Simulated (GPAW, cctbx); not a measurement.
# What do these deviations say about the bonding?

TiFe, Pm-3m (no. 221), a = 2.9602 Å, b = 2.9602 Å, c = 2.9602 Å, α = 90.00°, β = 90.00°, γ = 90.00°.

```csv
atom,mult.,x,y,z
Fe1,1,1/2,1/2,1/2
Ti1,1,0,0,0
```

The structure was built from the caesium chloride structure type, with a starting volume within about 10 % of a database entry's, and then relaxed; it need not be the stable form.

Absolute values of the static structure factors of the conventional cell from DFT (PBE, GPAW) against free spherical atoms, in electrons:

| hkl | d (Å) | free atoms | crystal |
| --- | --- | --- | --- |
| 010 | 2.960 | 4.12 | 4.30 |
| 011 | 2.093 | 33.47 | 33.31 |
| 111 | 1.709 | 3.51 | 3.50 |
| 020 | 1.480 | 27.77 | 27.62 |
| 021 | 1.324 | 3.08 | 3.04 |
| 121 | 1.208 | 24.07 | 24.09 |
| 022 | 1.047 | 21.48 | 21.50 |
| 122 | 0.987 | 2.31 | 2.33 |
| 030 | 0.987 | 2.31 | 2.18 |
| 031 | 0.936 | 19.59 | 19.47 |

**Question.** Which way does charge move, and which reflections show it best?

Project each element's phase sum on the total phase. |F| rises if density moves to atoms that scatter in phase and falls if it moves to atoms that scatter against it; the rule is for low angles, since changes of shape take over beyond. Where all elements are in phase the terms compete, and the compactness of the donor's and the acceptor's density matters too.

| hkl | Fe in phase | Ti in phase | change (e) | (%) |
| --- | --- | --- | --- | --- |
| 010 | +1.0 | -1.0 | +0.17 | +4.2 |
| 011 | +1.0 | +1.0 | -0.16 | -0.5 |
| 111 | +1.0 | -1.0 | -0.01 | -0.4 |
| 020 | +1.0 | +1.0 | -0.15 | -0.5 |
| 021 | +1.0 | -1.0 | -0.04 | -1.3 |
| 121 | +1.0 | +1.0 | +0.02 | +0.1 |
| 022 | +1.0 | +1.0 | +0.02 | +0.1 |
| 122 | +1.0 | -1.0 | +0.02 | +1.0 |

Low-angle reflections that set elements apart and change by more than 0.05 e: 010 (111 hardly moves and tells little). The sign fits a gain of density on Fe and a loss on Ti. The best witness is 010, +4.2 %, where Fe enters with +1.0. The real-space density agrees: Voronoi charges Fe -0.19, Ti +0.19 e. The shortest bond, Fe–Ti, has Δρ = +0.02 e/Å³ at its midpoint.

Wall times of the underlying runs (TiFe), on shared hosts:

| program | run | level | atoms | k-mesh | cutoff | hardware | wall time |
| --- | --- | --- | --- | --- | --- | --- | --- |
| GPAW | relaxation | PBE, spin-polarised | 2 | 6×6×6 | 570 eV | 4 MPI ranks of Arm Neoverse N1 | 33 s |
| GPAW | SCF and density | PBE, spin-polarised | 2 | 8×8×8 | 450 eV | 4 MPI ranks of Arm Neoverse N1 | 18 s |
| cctbx | structure factors | – | – | – | – | 1 thread of Arm Neoverse N1 | 0.5 s |

Each time is that of one step. Some steps read the files of earlier runs, which need not all be listed here.

[Outputs are excerpts: Python notices, other lines and further rows are left out; steps that failed or that the build refused (PBEsol, TPSS) are not shown.]

[Logs are printed without paths, hosts, clocks, repeated set-up lines and the standing remarks that a program may print on its own settings, such as how far it seeks lower states.]
